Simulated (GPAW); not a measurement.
# GeSe (honeycomb monolayer): G0W0 with GPAW, start to end

Wanted: ground state, empty states, screening and self-energy for GeSe (honeycomb monolayer).

Program: GPAW 26.7.0. Level of theory: LDA and many-body steps on it, plane waves. Results are calculated unless marked as measured.

## (1) The structure

The cell holds 2 atoms: 1 Ge and 1 Se. Its edges and angles: a = 3.832 Å, b = 3.832 Å, c = 11.400 Å, α = 90.0°, β = 90.0°, γ = 120.0°. Vacuum lies along c.

The start is a generated structure, not a measured one.

## (2) Relaxation

This step: GPAW 26.7.0; DFT, LDA, plane waves, PAW.

A relaxation at this level of theory: leftover forces would pass straight into the levels.

Input file run.py:

```python
import json
import numpy as np
from gpaw.mpi import world
from ase import Atoms
from ase.constraints import FixSymmetry
from ase.filters import FrechetCellFilter
from ase.optimize import BFGS
from gpaw import GPAW, PW, FermiDirac

atoms = Atoms(['Ge', 'Se'],
    cell=[[3.8320450826, 0.0000000000, 0.0000000000],
      [-1.9160225413, 3.3186483900, 0.0000000000],
      [0.0000000000, 0.0000000000, 11.4000000000]],
    scaled_positions=[[0.3333333333, 0.6666666667, 0.4824561404],
      [0.6666666667, 0.3333333333, 0.5175438596]],
    pbc=(True, True, False))
atoms.set_constraint(FixSymmetry(atoms))
atoms.calc = GPAW(mode=PW(550),
    xc='LDA',
    kpts={'size': (9, 9, 1), 'gamma': True},
    occupations=FermiDirac(0.02),
    convergence={'density': 1e-5},
    txt='relax.txt')
steps = []
opt = BFGS(FrechetCellFilter(atoms, mask=[1, 1, 0, 0, 0, 1]), logfile='bfgs.log')
opt.attach(lambda: steps.append([atoms.get_potential_energy(), atoms.cell[:], atoms.positions.copy(), atoms.get_forces()]))
converged = opt.run(fmax=0.03, steps=50)
res = {'converged': bool(converged), 'steps': steps, 'cell': atoms.cell[:], 'frac': atoms.get_scaled_positions()}

if world.rank == 0:
    with open('result.json', 'w') as f:
        json.dump(res, f, default=lambda x: x.tolist())
```

Started as:

```sh
mpirun -n 4 gpaw python run.py
```

Numbers of over 12 decimals in the logs are rounded to 6 here.

Log:

```text
Step     Time          Energy          fmax
BFGS:    0        -7.223941        5.275887
BFGS:    1        -7.955368        3.259541
BFGS:    2        -8.524470        0.569747
[...]
BFGS:   12        -9.461389        0.046065
BFGS:   13        -9.461563        0.001513
```

Run time: 51 s. Hardware: 4 MPI ranks of Arm Neoverse V1, shared host; peak memory 0.92 GiB; 3.4 min of CPU time.

Relaxation path:

```tsv
step	energy less that of the first step (eV)	largest force (eV/Å)
1	0.0000	1.9132
2	-0.7314	1.5188
3	-1.3010	0.5697
4	-1.3217	0.4381
5	-1.3316	0.3871
6	-1.3573	0.3173
7	-1.4071	0.1517
8	-1.4722	0.0382
9	-2.0057	0.5658
10	-2.1544	1.2972
11	-2.1245	1.7018
12	-2.2348	0.0944
13	-2.2379	0.0461
14	-2.2381	0.0015
```

The atoms that moved most (Å):

```tsv
atom	dx	dy	dz	length
Ge1	0.000	0.000	-0.524	0.524
Se2	0.000	0.000	0.524	0.524
```

Final coordinates:

```xyz
2
Lattice="3.5450 0.0000 0.0000 -1.7725 3.0701 0.0000 0.0000 0.0000 11.4000" Properties=species:S:1:pos:R:3
Ge    0.0000    2.0467    4.9764
Se    1.7725    1.0234    6.4235
```

## (3) Ground state

The ground-state density comes first.

Input file run.py:

```python
import json
import numpy as np
from gpaw.mpi import world
from ase import Atoms
from gpaw import GPAW, PW, FermiDirac

atoms = Atoms(['Ge', 'Se'],
    cell=[[3.5450236831, 0.0000000000, 0.0000000000],
      [-1.7725118416, 3.0700805666, 0.0000000000],
      [0.0000000000, 0.0000000000, 11.4000000000]],
    scaled_positions=[[0.3333333333, 0.6666666667, 0.4365262313],
      [0.6666666667, 0.3333333333, 0.5634647135]],
    pbc=(True, True, False))
calc = GPAW(mode=PW(450),
    xc='LDA',
    kpts={'size': (12, 12, 1), 'gamma': True},
    occupations=FermiDirac(0.001),
    nbands=-7,
    convergence={'density': 1e-6, 'bands': -3},
    maxiter=100,
    txt='gs.txt')
atoms.calc = calc
res = {'energy': atoms.get_potential_energy()}
kpts = calc.get_ibz_k_points()
res['kpts'] = kpts
res['eigenvalues'] = [calc.get_eigenvalues(kpt=k) for k in range(len(kpts))]
res['n_electrons'] = calc.get_number_of_electrons()
calc.write('gs.gpw')

if world.rank == 0:
    with open('result.json', 'w') as f:
        json.dump(res, f, default=lambda x: x.tolist())
```

Started as:

```sh
mpirun -n 4 gpaw python run.py
```

Log:

```text
__  _  _
 | _ |_)|_||  |
 |__||  | ||/\| - 26.7.0

Input parameters:
  mode=PW(ecut=450.000000),
  convergence={'density': 1e-06, 'bands': -3},
  kpts=MonkhorstPack(size=(12, 12, 1), gamma=True),
  maxiter=100,
  nbands=-7,
  occupations=Occupations(name='fermi-dirac', width=0.001, fixmagmom=False),
  xc=XC(name='LDA')
  [... matrices ...]
Diagonalizing LCAO Hamiltonian
Converting LCAO to pw mode

           Se

        Ge

Atoms  # Å, Bohr magnetons
|   | symbol |         x |        y |        z |    initial magnetic moments |
| 0 |     Ge | -0.000000 | 2.046720 | 4.976399 | ( 0.0000,  0.0000,  0.0000) |
| 1 |     Se |  1.772512 | 1.023360 | 6.423498 | ( 0.0000,  0.0000,  0.0000) |

Unit cell  # Å
| periodic |         x |        y |         z |   lengths |     angles |
|      yes |  3.545024 | 0.000000 |  0.000000 |  3.545024 |  90.000000 |
|      yes | -1.772512 | 3.070081 |  0.000000 |  3.545024 |  90.000000 |
|       no |  0.000000 | 0.000000 | 11.400000 | 11.400000 | 120.000000 |

Number of symmetries: 6
Symmetry operations  # r_c * U_cc + t_c -> r_c
|   | kind |            matrix            |
| 0 |  σ   |  1, 1, 0,  0,-1, 0,  0, 0, 1 |
| 1 |  E   |  1, 0, 0,  0, 1, 0,  0, 0, 1 |
| 2 |  C3  |  0, 1, 0, -1,-1, 0,  0, 0, 1 |
| 3 |  σ   |  0,-1, 0, -1, 0, 0,  0, 0, 1 |
| 4 |  σ   | -1, 0, 0,  1, 1, 0,  0, 0, 1 |
| 5 |  C3  | -1,-1, 0,  1, 0, 0,  0, 0, 1 |

BZ-sampling:
  Number of BZ points: 144
  Number of IBZ points: 19

  Monkhorst-Pack size: [12, 12, 1]
  Monkhorst-Pack shift: [0.041667, 0.041667, 0.0]

K-points  # in reciprocal-cell coordinates
|     |                                coordinates |     weight |
|   0 | ( -0.00000000,  -0.00000000,   0.00000000) | 0.00694444 |
|   1 | (  0.08333333,  -0.00000000,   0.00000000) | 0.04166667 |
|   2 | (  0.16666667,  -0.08333333,   0.00000000) | 0.04166667 |
|   3 | (  0.16666667,  -0.00000000,   0.00000000) | 0.04166667 |
|   4 | (  0.25000000,  -0.08333333,   0.00000000) | 0.08333333 |
|   5 | (  0.25000000,  -0.00000000,   0.00000000) | 0.04166667 |
|   6 | (  0.33333333,  -0.16666667,   0.00000000) | 0.04166667 |
|   7 | (  0.33333333,  -0.08333333,   0.00000000) | 0.08333333 |
|   8 | (  0.33333333,  -0.00000000,   0.00000000) | 0.04166667 |
|   9 | (  0.33333333,   0.33333333,   0.00000000) | 0.01388889 |
| ... |                                            |            |
|  18 | (  0.50000000,   0.50000000,   0.00000000) | 0.02083333 |

Plane wave coefficients: 2712
Cutoff: 450.000000 eV

Spin-components: 1 (collinear spins)
Bands:           12
Projectors:      10
Spin-degeneracy: 2
Datatype:        complex128

  Storage: CPU
  Wave functions: 9_772_992 bytes (2_443_248 per core)
  Projectors: 17_102_736 bytes (4_275_684 per core)
  [... matrices ...]
Parallelization:
  kpt:    4
  domain: 1
  band:   1

Density:
  Valence electrons: 10.0
  Components: 1
  Grid points: [18 18 56]
  Charge: 0.0  # |e|

Potential:
  Grid points: [18 18 56]

species:
  Ge:
    name:    Germanium
    Z:       32.0
    valence: 4
    core:    28
    charge:  0.0  # [|e|]
    compensation charges:
      type: gauss
      rc: 0.32  # [Å]
      lmax: 2
    cutoffs:
      filter: 1.77  # [Å]
      core: 3.42  # [Å]
    projectors
    | kind |    occ | energy [eV] | rcut [Å] |
    |   4s |  2.000 |     -11.940 |    1.005 |
    |   4p |  2.000 |      -4.047 |    1.005 |
    |    s |        |      15.272 |    1.005 |
    |    p |        |      23.164 |    1.005 |
    |    d |        |       0.000 |    1.005 |

    Using partial waves for Ge as LCAO basis

  Se:
    name:    Selenium
    Z:       34.0
    valence: 6
    core:    28
    charge:  0.0  # [|e|]
    compensation charges:
      type: gauss
      rc: 0.27  # [Å]
      lmax: 2
    cutoffs:
      filter: 1.77  # [Å]
      core: 2.67  # [Å]
    projectors
    | kind |    occ | energy [eV] | rcut [Å] |
    |   4s |  2.000 |     -17.472 |    0.847 |
    |   4p |  4.000 |      -6.656 |    1.005 |
    |    s |        |       9.739 |    0.847 |
    |    p |        |      20.555 |    1.005 |
    |    d |        |       0.000 |    0.847 |

    Using partial waves for Se as LCAO basis

Reference energy: -123034.991355  # eV

eigensolver:
  PPCG
  Converge bands: -3
  niter=2

density mixing:
  MSR1-Mixer
  Pratt-step length: 0.05
  Maximum mixing coefficient: 0.75
  Old densities: 10
  SVD Regularization: 0.005
  Good broyden scale: 1.0
  Trust region scale: 1.0
  Backstep threshold: 4.0
  History deletion threshold: 6.0
  Fourier metric: weight=20.0, sigma=0.015

occupation numbers:
  Fermi-Dirac:
    width: 0.0010  # eV

poisson solver:
  ecut: 3600.000000  # eV

xc functional:
  name: None

Initialization done in: 0.744 s

convergence criteria:
- Maximum integral of absolute [dens]ity change: 1e-06 electrons / valence electron
- Maximum [total energy] change in last 3 cyles: 0.0005 eV / valence electron
- Maximum integral of absolute [eigenst]ate change: 4e-08 eV^2 / valence electron
maximum number of iterations: 100

SCF iterations
|iter     |     time |      energy | eigst |  dens |
|iter:   1|  |   -9.549507 | +1.14 |       |
|iter:   2|  |   -9.537524 | -0.12 | -1.07 |
|iter:   3|  |   -9.499934 | -1.24 | -1.10 |
|iter:   4|  |   -9.463232 | -1.81 | -1.43 |
|iter:   5|  |   -9.456764 | -2.78 | -1.80 |
|iter:   6|  |   -9.456766 | -4.21 | -2.54 |
|iter:   7|  |   -9.456772c| -5.03 | -3.13 |
|iter:   8|  |   -9.456772c| -5.70 | -3.83 |
|iter:   9|  |   -9.456773c| -6.29 | -4.43 |
|iter:  10|  |   -9.456773c| -6.92 | -5.03 |
|iter:  11|  |   -9.456773c| -7.32 | -5.44 |
|iter:  12|  |   -9.456773c| -7.70c| -5.88 |
|iter:  13|  |   -9.456773c| -7.89c| -6.46c|

Converged in 13 steps
SCF loop duration: 3.417 s (0.263 s/step)
Energy contributions relative to reference atoms: (reference = -123034.991355)
  [... matrices ...]
Energy contributions:
  Kinetic:          18.061147
  Coulomb:         -17.767023
  Zero:             -0.032084
  External:          0.000000
  Xc:               -9.718813
  Entropy:          -0.000000
  Spinorbit:         0.000000
  ----------------------------
  Free energy:      -9.456773
  Extrapolated:     -9.456773

dipole moment: (0.008400, -0.004706, -0.024730)  # |e|*Ang

Fermi level: -0.712
Eigenvalues  # (at kpt = [-0.000, -0.000, 0.000])
| band index |      eig [eV] | occ [0-2] |
|          0 |       -15.861 |     2.000 |
|          1 |        -8.604 |     2.000 |
|          2 |        -2.471 |     2.000 |
|          3 |        -1.942 |     2.000 |
|          4 |        -1.942 |     2.000 |
|          5 |         0.783 |     0.000 |
|          6 |         2.891 |     0.000 |
|          7 |         2.891 |     0.000 |
|          8 |         3.571 |     0.000 |
|          9 |         3.957 |     0.000 |
|         10 |         6.692 |     0.000 |
|         11 |         8.355 |     0.000 |

Gap: 2.116 eV
Transition (v -> c):
  (s=0, k=0, n=4, [-0.00, -0.00, 0.00]) -> (s=0, k=8, n=5, [0.33, -0.00, 0.00])
Direct/indirect transitions are different
Direct gap: 2.530 eV
Transition at: (s=0, k=8, n=4, [0.33, -0.00, 0.00])
vacuum-level: 4.029  # V
# Writing to gs.gpw (mode='')
  [... matrices ...]
```

It took 6 s on 4 MPI ranks; peak memory 0.64 GiB.

This step gave:

* total energy: -9.457 eV
* gap: 2.116 eV
* k of the valence top: 0, 0, 0
* k of the conduction bottom: 0.3333, 0, 0
* least direct gap: 2.530 eV

The gap is indirect, with the least direct gap 0.41 eV higher.

## (4) Empty states on the mesh, 12×12×1 mesh, 211 bands

The sums over transitions need many empty states on a uniform mesh; this step solves for them.

Input file run.py:

```python
import json
import numpy as np
from gpaw.mpi import world
from gpaw import GPAW

calc = GPAW('gs.gpw').fixed_density(kpts={'size': (12, 12, 1), 'gamma': True},
    parallel={'domain': 1, 'band': 1},
    txt='nscf.txt')
calc.diagonalize_full_hamiltonian(nbands=211)
calc.write('full.gpw', mode='all')
res = {}
kpts = calc.get_ibz_k_points()
res['kpts'] = kpts
res['eigenvalues'] = [calc.get_eigenvalues(kpt=k) for k in range(len(kpts))]
res['n_electrons'] = calc.get_number_of_electrons()

if world.rank == 0:
    with open('result.json', 'w') as f:
        json.dump(res, f, default=lambda x: x.tolist())
```

Started as:

```sh
mpirun -n 4 gpaw python run.py
```

Log:

```text
Diagonalizing LCAO Hamiltonian
Converting LCAO to pw mode
convergence criteria:
- Maximum integral of absolute [eigenst]ate change: 4e-08 eV^2 / valence electron
maximum number of iterations: 100

SCF iterations
|iter     |     time |      energy | eigst |  dens |
|iter:   1|  |             | +1.11 |       |
|iter:   2|  |             | -0.07 |       |
|iter:   3|  |             | -1.39 |       |
[...]
|iter:   8|  |             | -5.78 |       |
|iter:   9|  |             | -6.64 |       |
|iter:  10|  |             | -7.59c|       |
SCF steps: 10
  __  _  _
 | _ |_)|_||  |
 |__||  | ||/\| - 26.7.0

Input parameters:
  mode=PW(ecut=450.000000),
  convergence={'density': 1e-06, 'bands': -3},
  gpts=array([18, 18, 56]),
  kpts=MonkhorstPack(size=(12, 12, 1), gamma=True),
  maxiter=100,
  nbands=12,
  occupations=Occupations(name='fermi-dirac', width=0.001, fixmagmom=False),
  parallel={'domain': 1, 'band': 1},
  xc=XC(name='LDA')
Matrix size: 2689x2689
# Writing to full.gpw (mode='all')
  [... matrices ...]

timing:  # [seconds]
  Total: 89.902  # ━━━━━━━━━━━━━━━━━━━━━━━━━━━━━━━━━━━━━━━━━━━━━━━━━━━━━━━━━━
```

The job ended after 95 s (4 MPI ranks; peak memory 3 GiB).

Numbers from this step:

```
gap                                                           : 2.116 eV
k of the valence top                                          : 0, 0, 0
k of the conduction bottom                                    : 0.3333, 0, 0
least direct gap                                              : 2.530 eV
k points computed                                             : 19
lowest point of the top converged band, above the valence top : 76.3861 eV
```

On this mesh the gap is 2.116 eV.

(Part 1 of 2 ends here.)

[Paths, hosts, dates, memory and timing lines, banners, echoed tables and standing remarks are left out of the program output.]

[Logs are printed without paths, hosts, clocks, repeated set-up lines and the standing remarks that a program may print on its own settings, such as how far it seeks lower states.]

[Runs of the session that timed out or met a known fault of the program may be left out.]

[Hosts, paths, dates, database ids (printed as entryN), source tags and the programs' standing remarks are cut or masked in the printed files.]
